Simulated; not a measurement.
# Gaps and forces of random alloy of the monolayer 2H MoS2-WS2 line, x = 0.64 (75 atoms) up the ladder of functionals, part 2 of 2

Aim: see how levels and forces of random alloy of the monolayer 2H MoS2-WS2 line, x = 0.64 (75 atoms) change from semilocal to hybrid functionals, and at what cost.

Kohn-Sham DFT, PBE, PAW (set soft_2), plane waves.

The cell: 9 Mo, 50 S and 16 W. The host structure and its lattice constant were typed by rule, without a check against the phase diagram. Sampling is at Γ alone, for a cell whose shortest periodic width is 14 Å. The levels lack spin–orbit coupling.

So far. Step 7 (Functional PBEsol): Forces differ from the reference by 177 meV/Å r.m.s., 45 % of their size. Step 8 (Other settings): Forces differ from the reference by 142 meV/Å r.m.s., 36 % of their size; the gap by +0.13 eV. It took 2.2 min and 35 cycles; the reference's time can't be set against it, since the two runs asked for unlike analyses.

## 10. What the reference run shows (continued)

Electrostatic potential energy in the ca plane at fractional y = 0.000, with atoms of Mo and W within 0.2 Å of it. With pseudopotentials it is smooth inside the atoms' cores, unlike the true potential.

Ten even steps from '0' (-39 eV) to '9' (5 eV), each cell a mean:
```
99999999999999999997300168999999999999999999
99999999999999999888766787899999999999999999
99999999999999999877888887789999999999999999
99999999999999999988522478999999999999999999
99999999999999999997100048999999999999999999
99999999999999999997300168999999999999999999
99999999999999999878877787789999999999999999
99999999999999999878887887789999999999999999
99999999999999999988411378999999999999999999
99999999999999999997100058999999999999999999
99999999999999999988411378999999999999999999
99999999999999999877888887789999999999999999
99999999999999999878766787899999999999999999
99999999999999999997300168999999999999999999
99999999999999999997100048999999999999999999
99999999999999999988633478899999999999999999
99999999999999999767888887789999999999999999
99999999999999999888765688899999999999999999
99999999999999999997300058999999999999999999
99999999999999999997200048999999999999999999
99999999999999999888754578899999999999999999
99999999999999999767888887789999999999999999
99999999999999999988633578899999999999999999
99999999999999999997100058999999999999999999
```
Columns run along c (18.5 Å; values clipped at the 3rd and 97th percentile), rows up along a (15.9 Å). Atoms in or near the plane, at fractional coordinates: Mo at (0.50, 0.00), Mo at (0.50, 0.20), W at (0.50, 0.40), Mo at (0.50, 0.60), W at (0.50, 0.80).

Mean Löwdin charges: Mo +0.29, S -0.10, W +0.50 e (they miss 0.86 % of the electrons, so they add up to more than the cell's charge). The potential stands 5.83 eV above the highest filled level over the upper face and 5.83 eV under the lower one, a reading of the ionisation potential at this level on the run's k-points.

## 11. Structure statistics

These statistics describe the geometry on which the runs were made.

Normalised to the volume that the atoms fill. g(r), total and by pair (bins of 0.2 Å):

| r (Å) | total | S-S | S-W | S-Mo | W-W | W-Mo | Mo-Mo |
| --- | --- | --- | --- | --- | --- | --- | --- |
| 2.30 | 1.23 | 0.00 | 2.71 | 2.86 | 0.00 | 0.00 | 0.00 |
| 2.50 | 2.92 | 0.00 | 6.60 | 6.50 | 0.00 | 0.00 | 0.00 |
| 2.70 | 0.00 | 0.00 | 0.00 | 0.00 | 0.00 | 0.00 | 0.00 |
| 2.90 | 0.00 | 0.00 | 0.00 | 0.00 | 0.00 | 0.00 | 0.00 |
| 3.10 | 3.24 | 5.09 | 0.00 | 0.00 | 8.50 | 9.10 | 8.95 |
| 3.30 | 0.76 | 1.22 | 0.00 | 0.00 | 1.71 | 2.73 | 0.00 |
| 3.50 | 0.00 | 0.00 | 0.00 | 0.00 | 0.00 | 0.00 | 0.00 |
| 3.70 | 0.00 | 0.00 | 0.00 | 0.00 | 0.00 | 0.00 | 0.00 |
| 3.90 | 0.88 | 0.00 | 1.95 | 2.05 | 0.00 | 0.00 | 0.00 |
| 4.10 | 0.64 | 0.00 | 1.47 | 1.37 | 0.00 | 0.00 | 0.00 |
| 4.30 | 0.01 | 0.02 | 0.00 | 0.00 | 0.00 | 0.00 | 0.00 |
| 4.50 | 1.20 | 2.71 | 0.00 | 0.00 | 0.00 | 0.00 | 0.00 |
| 4.70 | 0.00 | 0.00 | 0.00 | 0.00 | 0.00 | 0.00 | 0.00 |
| 4.90 | 0.00 | 0.00 | 0.00 | 0.00 | 0.00 | 0.00 | 0.00 |
| 5.10 | 1.86 | 0.00 | 4.19 | 4.18 | 0.00 | 0.00 | 0.00 |
| 5.30 | 0.00 | 0.00 | 0.00 | 0.00 | 0.00 | 0.00 | 0.00 |
| 5.50 | 1.20 | 1.79 | 0.00 | 0.00 | 3.16 | 4.37 | 2.22 |
| 5.70 | 0.00 | 0.00 | 0.00 | 0.00 | 0.00 | 0.00 | 0.00 |
| 5.90 | 0.00 | 0.00 | 0.00 | 0.00 | 0.00 | 0.00 | 0.00 |
| 6.10 | 0.00 | 0.00 | 0.00 | 0.00 | 0.00 | 0.00 | 0.00 |
| 6.30 | 1.43 | 2.59 | 0.00 | 0.00 | 2.63 | 2.19 | 3.05 |
| 6.50 | 0.07 | 0.11 | 0.00 | 0.00 | 0.26 | 0.15 | 0.27 |
| 6.70 | 0.45 | 0.00 | 1.09 | 0.90 | 0.00 | 0.00 | 0.00 |
| 6.90 | 0.59 | 0.00 | 1.26 | 1.45 | 0.00 | 0.00 | 0.00 |
| 7.10 | 0.48 | 1.09 | 0.00 | 0.00 | 0.00 | 0.00 | 0.00 |
| 7.30 | 0.00 | 0.00 | 0.00 | 0.00 | 0.00 | 0.00 | 0.00 |
| 7.50 | 0.43 | 0.00 | 0.97 | 0.97 | 0.00 | 0.00 | 0.00 |
| 7.70 | 0.00 | 0.00 | 0.00 | 0.00 | 0.00 | 0.00 | 0.00 |

Bonds by pair of elements; cutoffs follow the first minimum of g(r), held within bounds set by covalent radii, and pairs that aren't listed don't count as bonded:

| pair A-B | cutoff (Å) | bonds | mean length (Å) | spread (Å) | shortest (Å) | B about A | A about B |
| --- | --- | --- | --- | --- | --- | --- | --- |
| S-W | 3.12 | 96 | 2.42 | 0.027 | 2.35 | 1.92 | 6 |
| S-Mo | 3.03 | 54 | 2.41 | 0.023 | 2.37 | 1.08 | 6 |

How many atoms have how many bonded neighbours:

| element | mean | 3 | 6 |
| --- | --- | --- | --- |
| Mo | 6 | 0 | 9 |
| S | 3 | 50 | 0 |
| W | 6 | 0 | 16 |

First main peaks of g(r), for some of the pairs, lie near 3.17 Å (S-S), 2.42 Å (S-W), 2.41 Å (S-Mo), 3.18 Å (W-W), 3.18 Å (W-Mo) and 3.17 Å (Mo-Mo). By these cutoffs all Mo atoms have 6, all S atoms have 3 and all W atoms have 6 bonded neighbours.

Local excerpt of 13 atoms (numbers count through the whole input) about W58, which bears the longest force; x, y, z are measured from there.

| atom | x | y | z | distance (Å) | bonds | Löwdin charge (e) | Fx | Fy | Fz (eV/Å) |
| --- | --- | --- | --- | --- | --- | --- | --- | --- | --- |
| W58 | 0.00 | 0.00 | 0.00 | 0.00 | 6 | 0.50 | -0.35 | -1.52 | 0.19 |
| S60 | 1.57 | 0.88 | -1.57 | 2.39 | 3 | -0.12 | 0.35 | -0.03 | 0.07 |
| S44 | -1.59 | 0.86 | 1.56 | 2.39 | 3 | -0.09 | -0.12 | 0.25 | 0.13 |
| S59 | 1.57 | 0.86 | 1.60 | 2.40 | 3 | -0.11 | 0.08 | 0.21 | -0.12 |
| S45 | -1.63 | 0.88 | -1.55 | 2.41 | 3 | -0.08 | 0.60 | 0.06 | -0.73 |
| S42 | 0.02 | -1.92 | -1.54 | 2.46 | 3 | -0.11 | -0.53 | 0.61 | -0.09 |
| S41 | -0.02 | -1.90 | 1.60 | 2.48 | 3 | -0.12 | -0.11 | 0.46 | -0.49 |
| W61 | 1.55 | 2.71 | 0.01 | 3.12 | 6 | 0.50 | 0.94 | -0.05 | -0.14 |
| Mo46 | -1.62 | 2.71 | -0.02 | 3.16 | 6 | 0.27 | 0.09 | 0.10 | 0.82 |
| W43 | -3.17 | -0.04 | -0.02 | 3.17 | 6 | 0.50 | -0.73 | -0.35 | 1.03 |
| W73 | 3.17 | -0.06 | 0.03 | 3.18 | 6 | 0.50 | 0.00 | 0.45 | -1.08 |
| Mo55 | 1.58 | -2.81 | 0.01 | 3.22 | 6 | 0.28 | 0.32 | 0.01 | -0.19 |
| W40 | -1.64 | -2.78 | 0.01 | 3.23 | 6 | 0.51 | 0.65 | -0.47 | 0.08 |

The column of bonds counts only the pairs S-W within 3.12 Å, S-Mo within 3.03 Å; other neighbours, such as metal atoms beside each other in a compound, aren't counted, and periodic images can show an atom twice.

## 12. Summary of results

```json
{
 "free energy per atom": "-3412.3703 eV/atom",
 "r.m.s. force component": "0.3893 eV/Å",
 "gap (highest filled to lowest empty level)": "1.979 eV",
 "potential in mid-vacuum, over the Fermi level": "5.83 eV",
 "wall time of the 7 DFT runs": "20 min"
}
```

**Reading.** In order of size, the gap is 1.97 eV (LDA), 1.97 eV (PBEsol), 1.98 eV (PBE), 2.10 eV (r2SCAN), 2.59 eV (HSE06) and 3.29 eV (PBE0). Among the changes of functional, dispersion, potentials or spin set against this reference that can be judged, functional LDA moves the forces most, by 301 meV/Å r.m.s. (77 %). Left aside here: hamiltonian.hubbard.double_counting = "fll", hamiltonian.hubbard.sites = [{"species": "Mo", "l": "d", "u_eff": 4.0}], hamiltonian.xc = "r2scan" and scf.mixing.preconditioner = "kerker_dos" (142 meV/Å). The gap changes by +0.61 eV with HSE06.

Between filled and empty levels lie 1.98 eV at Γ alone; the mesh holds the band edges only if they fold onto it, so the gap at this level can be narrower or closed, and states at the surface or the caps may set it. The potential stands 5.83 eV above the highest filled level over the upper face and 5.83 eV under the lower one, a reading of the ionisation potential at this level on the run's k-points. With the cutoffs above, all Mo atoms have 6, all S atoms have 3 and all W atoms have 6 bonded neighbours.

Caveats: The geometry was built by rule, was displaced at random and isn't relaxed at this level: its force components are 0.39 eV/Å r.m.s.

Measured cost of this study's runs, whether or not they are used above (SCF and DOS, Mo9W16S50, 75 atoms, k-mesh 1×1×1), all on 8 threads of AMD EPYC 7B13 (Zen 3), shared host:

| level | cutoff | wall time |
| --- | --- | --- |
| PBE | 420 eV | 31 s |
| HSE06 | 420 eV | 7.3 min |
| r2SCAN | 500 eV | 76 s |
| LDA | 420 eV | 29 s |
| PBE0 | 420 eV | 7.6 min |
| PBEsol | 420 eV | 28 s |
| r2SCAN+U | 500 eV | 2.2 min |

[Logs are printed without paths, hosts, clocks, repeated set-up lines and the standing remarks that a program may print on its own settings, such as how far it seeks lower states.]

[Hosts, paths, dates, database ids (printed as entryN), source tags and the programs' standing remarks are cut or masked in the printed files.]
